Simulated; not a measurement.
## 1T-ZnBr2 monolayer: gap against applied field, fitted and tested on a withheld row

System: 1T-ZnBr2 monolayer, 2 Br and 1 Zn in the cell. Cell as run: a = 3.587, b = 3.587, c = 20.973 Å, angles 90.0, 90.0, 120.0°, 3 atoms. From the study “1T-ZnBr2 monolayer in a perpendicular field”.

Method: plane-wave DFT, RPBE-D3(BJ), built-in PAW; response to a field along the normal, atoms held. Semilocal functionals give gaps that are too small, and excitons are not included. The field series itself is without spin-orbit coupling. RPBE with D3(BJ) overbinds, and the relaxed cell is some per cent too small.

The smaller of the gaps on the path and on the k-mesh, counted as 0 under 0.03 eV; in a wide-gap layer a fall can come from a state in the tilted vacuum.

The table, with one value held back:

```tsv
applied field (V/Å)	gap (eV)
-0.25	3.5944
-0.03	3.6009
0	3.6010
0.03	3.6009
0.15	?
0.25	3.5944
```

Q: Choose a law, fit it, and give the withheld gap (applied field = 0.15 V/Å).

**Law.** A field shifts band edges to first order where they sit on different layers and to second order through mixing, so the gap is fitted as a parabola in the field. In symbols, E_g = c0 + c1 F + c2 F², with gap in eV.

**Fit.** Least squares on 5 rows gives c0 = 3.601, c1 = 0 and c2 = -0.105547.

```tsv
applied field (V/Å)	computed	fit	computed − fit
-0.25	3.5944	3.59440	0.00000
-0.03	3.6009	3.60091	-0.00001
0	3.6010	3.60100	0.00000
0.03	3.6009	3.60091	-0.00001
0.25	3.5944	3.59440	0.00000
```

The linear term is 0 eV per V/Å and the quadratic one -0.106 eV per (V/Å)².

**Prediction.** At applied field = 0.15 V/Å the law predicts 3.59863 eV. The computed value is 3.5986 eV, within one unit of its last digit of the prediction. The row lies between fitted rows, so this is an interpolation. The miss is of the size of the rounding of the printed values.

Wall times in the study that this comes from, which may hold more runs than are used here (RPBE-D3(BJ), ZnBr2, 3 atoms, k-mesh 18×18×1, cutoff 420 eV), all on 4 threads of Arm Neoverse V2, shared host:

| run | runs | wall time |
| --- | --- | --- |
| SCF, bands and DOS | 2 | 12 to 13 s each |
| SCF and bands | 4 | 7.6 to 7.8 s each |

[Logs are printed without paths, hosts, clocks, repeated set-up lines and the standing remarks that a program may print on its own settings, such as how far it seeks lower states.]

[Hosts, paths, dates, database ids (printed as entryN), source tags and the programs' standing remarks are cut or masked in the printed files.]

[Maps of the electrostatic potential energy from the program leave out the sawtooth potential of an applied field or a dipole correction, so their vacuum need not be flat; planar profiles and work functions include it.]
